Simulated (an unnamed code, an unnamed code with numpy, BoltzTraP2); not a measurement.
## AlGaN2 (invented, alpha-NaFeO2 type): hole mobility, impurity against temperature, fitted and tested on a withheld row

System: AlGaN2 (invented, alpha-NaFeO2 type), 1 Al, 1 Ga and 2 N in the cell, space group R-3m. Cell as run: a = 5.065, b = 5.065, c = 5.065 Å, angles 33.6, 33.6, 33.6°, 4 atoms. From the study “What limits the mobility in AlGaN2 (invented, alpha-NaFeO2 type)”.

Method: DFT PBEsol, scalar-relativistic, plane waves, PAW (unnamed code). Settings shared by all rows: cutoff 420 eV. The relaxation-time mobilities include in-scattering, computed again from the inputs after a first pass without it. The continuum model cannot tell whether a carrier traps itself on a few atoms, as holes do in many halides and oxides. Two models stand side by side: the polaron model dresses the carrier and counts polar modes alone, while the relaxation-time model keeps the bare mass and adds acoustic and impurity scattering, so their mobilities need not agree. Hellwarth's formula also reads low where kT is well under the phonon energy, by about 3kT/2ħω. These are closed-form models on parabolic, isotropic bands, good for trends.

Models at n = N_ionised = 1e16 cm^-3; no intervalley or optical deformation scattering.

The table, with one value held back:

| temperature (K) | hole mobility, impurity (cm²/Vs) |
| --- | --- |
| 100 | 52200 |
| 150 | 86800 |
| 200 | 125000 |
| 300 | 211000 |
| 400 | 307000 |
| 500 | ? |
| 700 | 643000 |

**Question.** What hole mobility, impurity should the row at temperature = 500 K hold? Fit a suitable law to the other rows.

**Law.** Phonon-limited mobilities often follow a power of the temperature over a limited range, a straight line of ln μ against ln T. Only rows from 200 K up are used. In symbols, ln μ = c0 + c1 ln T, with hole mobility, impurity in cm²/Vs.

**Fit.** Least squares on 4 rows: the means are 5.88617 for ln T and 12.501 for ln μ; the sums about the means are Sxx = 0.832076 and Sxy = 1.08818. So c1 = Sxy/Sxx = 1.3078 and c0 = 12.501 − c1 × 5.88617 = 4.8032.

```
temperature (K)    ln T     ln μ  computed       fit  computed − fit
            200  5.2983  11.7361    125000  124531.8           468.2
            300  5.7038  12.2596    211000  211637.4          -637.4
            400  5.9915  12.6346    307000  308317.0         -1317.0
            700  6.5511  13.3739    643000  640964.0          2036.0
```

The exponent is c1 = 1.31, so μ goes as T^1.3 over this range.

**Prediction.** At temperature = 500 K, ln T = 6.2146, the fit gives ln μ = 12.9307, so the law predicts 412773.3 cm²/Vs. The computed value is 412000 cm²/Vs, 773.3 below the prediction (0.2 % of it). The row lies between fitted rows, so this is an interpolation.

Measured cost of this study's runs, whether or not they are used above (PBEsol, AlGaN2, 4 atoms), all on 2 threads of Arm Neoverse N1, shared host:

| program | run | k-mesh | cutoff | dense mesh | runs | wall time |
| --- | --- | --- | --- | --- | --- | --- |
| unnamed code | SCF | 9×9×9 | 420 eV | – | 4 | 2.6 to 9.5 s each |
| unnamed code | cell relaxation | 9×9×9 | 420 eV | – | 3 | 6.2 to 17 s each |
| unnamed code | SCF, dense-mesh levels and bands, from a saved state | 9×9×9 | 420 eV | 18×18×18 | 1 | 14 s |
| unnamed code | SCF and states at listed k-points, from a saved state | 9×9×9 | 420 eV | – | 3 | 3.9 to 6.1 s each |
| BoltzTraP2 | BoltzTraP2 interpolation and integration | – | – | 18×18×18 | 1 | 8.1 s |
| unnamed code | relaxation of atoms and states at listed k-points | 9×9×9 | 420 eV | – | 6 | 6.9 to 22 s each |
| unnamed code | DFPT phonons | 9×9×9 | 420 eV | – | 1 | 3.6 min |

[Launcher and loader lines and one remark on files are left out of these logs.]

[Logs are printed without paths, hosts, clocks, repeated set-up lines and the standing remarks that a program may print on its own settings, such as how far it seeks lower states.]

[Hosts, paths, dates, database ids (printed as entryN), source tags and the programs' standing remarks are cut or masked in the printed files.]
